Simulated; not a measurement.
# From HSE06 to G0W0: Te2Pt (1T monolayer)

Aim: the quasiparticle gap of Te2Pt (1T monolayer), starting from HSE06.

Main program and level: unnamed code; HSE06, then G0W0 on it, plane waves, PAW.

## Step 1: The starting structure

The cell holds 3 atoms: 1 Pt and 2 Te. Its edges and angles: a = 4.027 Å, b = 4.027 Å, c = 28.700 Å, α = 90.0°, β = 90.0°, γ = 120.0°. Vacuum lies along c.

The structure was relaxed with PBE. The runs that relaxed it are not among those shown. Spin-orbit coupling is left out unless a step names it. The Coulomb interaction is cut off across the vacuum.

The logs state that the PAW files were generated under PBE.

## Step 2: The starting point: HSE06

HSE06 mixes in a quarter of exact exchange at short range.

This step: DFT, HSE06, plane waves, PAW; PAW set soft_1.

The input, input.yaml:

```yaml
crystal:
  lattice:
    - [4.0267128038, 0.0, 0.0]
    - [-2.0133564019, 3.4872355818, 0.0]
    - [0.0, 0.0, 28.7]
  atoms:
    - { symbol: Pt, position: [0.0, 0.0, 0.5] }
    - { symbol: Te, position: [0.3333333333, 0.6666666667, 0.5483232634] }
    - { symbol: Te, position: [0.6666666667, 0.3333333333, 0.4516767366] }
  periodic: [true, true, false]
kpoints:
  mp_grid: { grid: [3, 3, 1] }
  band_path:
    path:
      - [0.0, 0.0, 0.0]
      - [0.5, 0.0, 0.0]
      - [0.3333333333, 0.3333333333, 0.0]
      - [0.2, 0.0, 0.0]
    npoints: 1
hamiltonian:
  xc: hse06
  pseudopotentials: { kind: paw, paw: { folder: soft_1 } }
scf:
  occupations: { method: fixed }
  n_extra_bands: 5
  convergence: { dr2_threshold: 1.0e-10 }
output:
  eigenvalues: true
```

Started as:

```bash
> dft run input.yaml --threads 4 --pin off --max-ram 17510MiB --backend cpu --events-out ev --progress --plain --runs-dir out
```

Numbers of over 12 decimals in the logs are rounded to 6 here.

What it wrote:

```text
scf.n_extra_bands = 5 over 25 filled bands (N_el = 50.0): the run solves 30 bands
Engine: dft, aarch64-unknown-linux-gnu
Pseudopotentials: kind: paw
Pseudopotential: Pt, paw, valence charge 18, recommended cutoff 420 eV (normal), soft_1/Pt.paw
Pseudopotential: Te, paw, valence charge 16, recommended cutoff 420 eV (normal), soft_1/Te.paw
Functional definition: HSE06
  parameter a = 0.25
  parameter omega = 0.11/bohr
  exchange = pbe_x - a*pbe_x_sr(omega) + a*exact_x_sr(omega)
  correlation = pbe_c
davidson cushion auto → on  (no smearing: the cushion is to keep the highest requested band from converging to the state above it; pin scf.eigensolver.cushion to override)
Crystal: 3 atoms, lattice volume = 403.008 Å³
Basis set: ecut = 420 eV, 7907 PW (Γ)
Bands: 30, of which v1, the nominal top of the filled ones, is band 25 counted from 1 (24 counted from 0)
Symmetry: 12 space group operations
Space group: P-3m1 (ITA 164), of the structure as read, at distance tolerance 7.4e-5 Å
k-points: 3 of 9
Non-local potential: Pt, projectors of the file, l = 0: 3, l = 1: 2, l = 2: 2, l = 3: 1
Non-local potential: Te, projectors of the file, l = 0: 2, l = 1: 2, l = 2: 2, l = 3: 1
PAW form: soft (Blöchl's): semilocal exchange-correlation on the pseudo side does not see the compensation charge
PAW frozen core: Pt, regenerated for the run's functional, and the local potential with it (the file was generated under x = pbe(κ = 0.804, μ = 0.219515), c = pbe(β = 0.066725))
PAW frozen core: Te, regenerated for the run's functional, and the local potential with it (the file was generated under x = pbe(κ = 0.804, μ = 0.219515), c = pbe(β = 0.066725))
PAW one-centre angular grid: Pt, 590 points (default); XC on 64 Gauss nodes
PAW one-centre angular grid: Te, 590 points (default); XC on 64 Gauss nodes
Initial density: superposition of atomic densities (neutral atoms: chi_scale 0, normalization atom)
Initial wavefunctions: pseudopotential atomic-orbital guess
Functional: x = pbe(κ = 0.804, μ = 0.219515), c = pbe(β = 0.066725), warm-up for x = pbe(κ = 0.804, μ = 0.219515) + 0.25 (exact − pbe) at short range (hse, ω = 0.207870 Å⁻¹), c = pbe(β = 0.066725); HSE06 as pw.x's `hse` composes it (authors' and Libxc's form: `xc: wpbeh`)
iter 1 solved again at ethr=4.76e-3 eV; its pass at ethr=1.00e-1 eV (dr2=2.38e0 eV) is discarded
SCF iter   1: F=—  HF=-26486.492850 eV  |F-HF|=—  |Δ(HF+E_count)|=         —  Δρ=2.52e-2  dr2=2.47e0  ethr=4.76e-3  ⟨swp⟩=6.3  Hψ=513  notcnv=0
preconditioner: auto → none  [insulator: Δε(μ)=1.456 eV  Ē_g=8.219 eV  n_scr=58 (ndim 8)  ℏωp=8.7 eV  f_vac=0.760]
SCF iter   2: F=—  HF=-26486.819528 eV  |F-HF|=—  |Δ(HF+E_count)|=   3.27e-1  Δρ=2.14e-2  dr2=4.35e0  ethr=4.76e-3  ⟨swp⟩=4.0  Hψ=255  notcnv=0
iter 3 solved again at ethr=1.89e-4 eV; its pass at ethr=4.76e-3 eV (dr2=9.47e-2 eV) is discarded
SCF iter   3: F=—  HF=-26486.027082 eV  |F-HF|=—  |Δ(HF+E_count)|=   7.92e-1  Δρ=7.00e-3  dr2=9.50e-2  ethr=1.89e-4  ⟨swp⟩=3.7  Hψ=443  notcnv=0  defer=4
SCF iter   4: F=—  HF=-26486.014812 eV  |F-HF|=—  |Δ(HF+E_count)|=   1.23e-2  Δρ=2.35e-3  dr2=9.46e-3  ethr=1.89e-4  ⟨swp⟩=2.7  Hψ=200  notcnv=0  defer=1
SCF iter   5: F=—  HF=-26486.014882 eV  |F-HF|=—  |Δ(HF+E_count)|=   6.97e-5  Δρ=5.77e-4  dr2=6.92e-4  ethr=1.89e-5  ⟨swp⟩=4.7  Hψ=256  notcnv=0
SCF iter   6: F=-26486.014768 eV  HF=-26486.014800 eV  |F-HF|=3.23e-5  |Δ(HF+E_count)|=   8.12e-5  Δρ=1.45e-4  dr2=5.36e-5  ethr=1.38e-6  ⟨swp⟩=4.0  Hψ=272  notcnv=0
SCF 1 stopped early in 6 iterations: F = -26486.014768 eV  dr2 = 5.36e-5
  greatest PAW one-centre occupation: 1.000 electrons in one spin orbital (limit 2), on the Pt atom at site 0 (counted from 0), in its partial waves of l = 0
Initial density: handed on by an earlier stage of this run
Initial wavefunctions: those handed on with the density
Functional: x = pbe(κ = 0.804, μ = 0.219515) + 0.25 (exact − pbe) at short range (hse, ω = 0.207870 Å⁻¹), c = pbe(β = 0.066725); HSE06 as pw.x's `hse` composes it (authors' and Libxc's form: `xc: wpbeh`)
Exchange kernel: α = 0.2500, screened, ω = 0.2079 Å⁻¹, Wigner–Seitz truncation, v(0) = 990.2841 eV·Å³, q-mesh 3×3×1, nearest image of the exchange supercell L = 12.08 Å, pair-density grid 24×24×128, without the augmentation charges, whose exchange is taken in its separable form by FFT convolution over the k-point mesh (sized by the pseudopotential files, 24×24×192 at the most), smooth part of the exact exchange by density-matrix convolution
Frozen-core exchange: fock
SCF iter   1: F=—  HF=-26497.120736 eV  |F-HF|=—  |Δ(HF+E_count)|=         —  Δρ=2.67e-3  dr2=4.01e-2  ethr=1.07e-6  ⟨swp⟩=12.0  Hψ=481  notcnv=0
preconditioner: auto → none  [insulator: Δε(μ)=1.492 eV  Ē_g=9.416 eV  n_scr=58 (ndim 8)  ℏωp=8.7 eV  f_vac=0.766]
SCF iter   2: F=—  HF=-26497.112151 eV  |F-HF|=—  |Δ(HF+E_count)|=   8.59e-3  Δρ=8.70e-4  dr2=1.97e-3  ethr=1.07e-6  ⟨swp⟩=4.3  Hψ=337  notcnv=0
[...]
SCF iter   6: F=-26497.122420 eV  HF=-26497.122420 eV  |F-HF|=2.00e-7  |Δ(HF+E_count)|=   1.10e-5  Δρ=6.28e-6  dr2=4.90e-6  ethr=7.27e-8  ⟨swp⟩=3.0  Hψ=228  notcnv=0
SCF 2 stopped early in 6 iterations: F = -26497.122420 eV  dr2 = 4.90e-6
hybrid outer 1: dexx = +1.229e-2 eV, tail = 7.11e-5 eV
Exchange kernel: α = 0.2500, screened, ω = 0.2079 Å⁻¹, Wigner–Seitz truncation, v(0) = 990.2841 eV·Å³, q-mesh 3×3×1, nearest image of the exchange supercell L = 12.08 Å, pair-density grid 24×24×128, without the augmentation charges, whose exchange is taken in its separable form by FFT convolution over the k-point mesh (sized by the pseudopotential files, 24×24×192 at the most), smooth part of the exact exchange by density-matrix convolution
Frozen-core exchange: fock
SCF iter   1: F=—  HF=-26497.122402 eV  |F-HF|=—  |Δ(HF+E_count)|=         —  Δρ=3.71e-5  dr2=3.34e-6  ethr=7.11e-7  ⟨swp⟩=3.7  Hψ=216  notcnv=0
preconditioner: auto → none  [insulator: Δε(μ)=1.560 eV  Ē_g=9.403 eV  n_scr=58 (ndim 8)  ℏωp=8.7 eV  f_vac=0.766]
SCF iter   2: F=—  HF=-26497.122402 eV  |F-HF|=—  |Δ(HF+E_count)|=   4.51e-7  Δρ=1.17e-5  dr2=4.93e-7  ethr=4.79e-9  ⟨swp⟩=4.7  Hψ=294  notcnv=0
SCF iter   3: F=—  HF=-26497.122404 eV  |F-HF|=—  |Δ(HF+E_count)|=   1.59e-6  Δρ=6.40e-6  dr2=4.15e-7  ethr=5.24e-10  ⟨swp⟩=5.7  Hψ=309  notcnv=0
iter 4 solved again at ethr=3.57e-11 eV; its pass at ethr=5.24e-10 eV (dr2=1.79e-8 eV) is discarded
SCF iter   4: F=—  HF=-26497.122404 eV  |F-HF|=—  |Δ(HF+E_count)|=   8.25e-8  Δρ=1.78e-6  dr2=3.05e-8  ethr=3.57e-11  ⟨swp⟩=3.3  Hψ=447  notcnv=0
SCF iter   5: F=—  HF=-26497.122404 eV  |F-HF|=—  |Δ(HF+E_count)|=   5.95e-8  Δρ=1.52e-6  dr2=1.41e-8  ethr=3.57e-11  ⟨swp⟩=5.3  Hψ=268  notcnv=0  defer=1
SCF iter   6: F=—  HF=-26497.122404 eV  |F-HF|=—  |Δ(HF+E_count)|=   2.68e-9  Δρ=1.67e-7  dr2=1.23e-9  ethr=2.43e-11  ⟨swp⟩=3.0  Hψ=210  notcnv=0
SCF iter   7: F=—  HF=-26497.122404 eV  |F-HF|=—  |Δ(HF+E_count)|=   4.23e-9  Δρ=5.05e-7  dr2=1.80e-9  ethr=2.31e-12 (applied; sched 1.00e-12)  ⟨swp⟩=6.0  Hψ=281  notcnv=0
SCF iter   8: F=-26497.122404 eV  HF=-26497.122404 eV  |F-HF|=9.09e-11  |Δ(HF+E_count)|=  3.20e-10  Δρ=5.18e-8  dr2=3.82e-11  ethr=1.92e-12 (applied; sched 1.00e-12)  ⟨swp⟩=3.3  Hψ=237  notcnv=0
SCF 3 converged in 8 iterations: F = -26497.122404 eV  dr2 = 3.82e-11
hybrid outer 2: dexx = +2.435e-6 eV, tail = 5.49e-8 eV, Δε = 2.25e-3 eV (about 8.04e-5 eV left of the loop's levels)
NSCF: frozen V_eff on 4 k-points
hybrid SCF converged: 2 outer / 14 inner (+6 warm-up), last move |dexx| = 2.43e-6 eV, tail = 5.49e-8 eV
Stability not checked: this state was not tested for a lower state beside it, because the functional holds exact exchange (a hybrid, or Hartree-Fock), whose exchange loop this test does not read (fock_operator; see scf.lower_state_search)
Free energy (F): -26497.122404 eV
Frozen-core exchange: fock
Harris-Foulkes:  -26497.122404 eV  (|F-HF|=9.09e-11)
Internal energy: -26497.122404 eV  (E = F + TS)
E sigma→0 (E₀):  -26497.122404 eV
Fermi energy:    -4.993326 eV
--- Per-component energies (eV) ---
  E_band       = -1696.300965
  E_kinetic    = 938.994696
  E_local      = -98253.027282  (includes V_loc(G=0)·N_el)
  E_nonlocal   = 331.929665
  E_hartree    = 48490.564173
  E_xc         = -382.117638
  E_vxc        = -378.222490  (∫ρ·V_xc dr)
  E_exx        = -154.134820  (= α·E_x^exact, valence–valence)
  E_paw        = -18777.260833  (= ΣΔE_a)
  E_vpaw       = -1008.834668  (= ΣTr[D̂ρ^β])
  E_aug_tail   = 0.001250  (compensation charges beyond the density's cutoff)
  E_ewald      = 41310.317922
  E_core_change = -2.389537  (= ΣΔE_core)
  E_smearing   = -0.000000  (= −TS)
  E_closure    = -0.000000  (closes the sum)
  Σ components = -26497.122404   (vs F -26497.122404, Δ=-3.64e-12)
--- Band table (eV) ---
  k-point 0: bands = [... 21 lower, -7.3194, -5.5790, -4.9933, -4.9933, -2.1655, -2.1655, -0.6830, -0.4109, ... 1 higher]
  k-point 1: bands = [... 21 lower, -8.3486, -7.2982, -6.4795, -6.0178, -3.3321, -2.4662, -0.8822, 0.7362, ... 1 higher]
  k-point 2: bands = [... 21 lower, -8.8837, -7.6450, -7.0835, -7.0835, -3.4336, -3.4336, 0.2148, 2.2275, ... 1 higher]
  the weakly bound empty levels are not read free of the cell's end (exact_exchange)
```

The job ended after 56 s (4 threads of Arm Neoverse V1, shared host; peak memory 2.6 GiB).

Numbers from this step:

* gap: 1.204 eV
* valence top at: Γ
* conduction bottom at: k = (0.200, 0.000, 0.000)
* least direct gap: 1.416 eV
* cell height: 28.7 Å
* thickness between outer atoms: 2.774 Å
* ionisation potential (top face): 4.993 eV
* electron affinity (top face): 3.789 eV
* exact-exchange fraction: 0.25

Over mesh and listed points the gap is 1.204 eV, from k = Γ to k = (0.200, 0.000, 0.000). The least direct gap found is 1.416 eV, at k = (0.200, 0.000, 0.000). On the 3×3×1 mesh alone the same run gives 1.560 eV, so that mesh misses an edge of HSE06: 1.560 − 1.204 = +0.356 eV.

(Continued in part 2 of 2.)

[Paths, hosts, dates, memory and timing lines, banners, echoed tables and standing remarks are left out of the program output.]

[Logs are printed without paths, hosts, clocks, repeated set-up lines and the standing remarks that a program may print on its own settings, such as how far it seeks lower states.]

[Runs of the session that timed out or met a known fault of the program may be left out.]

[Cells called generated may have been cut or substituted from an entry of the Crystallography Open Database or the Materials Project.]

[Hosts, paths, dates, database ids (printed as entryN), source tags and the programs' standing remarks are cut or masked in the printed files.]
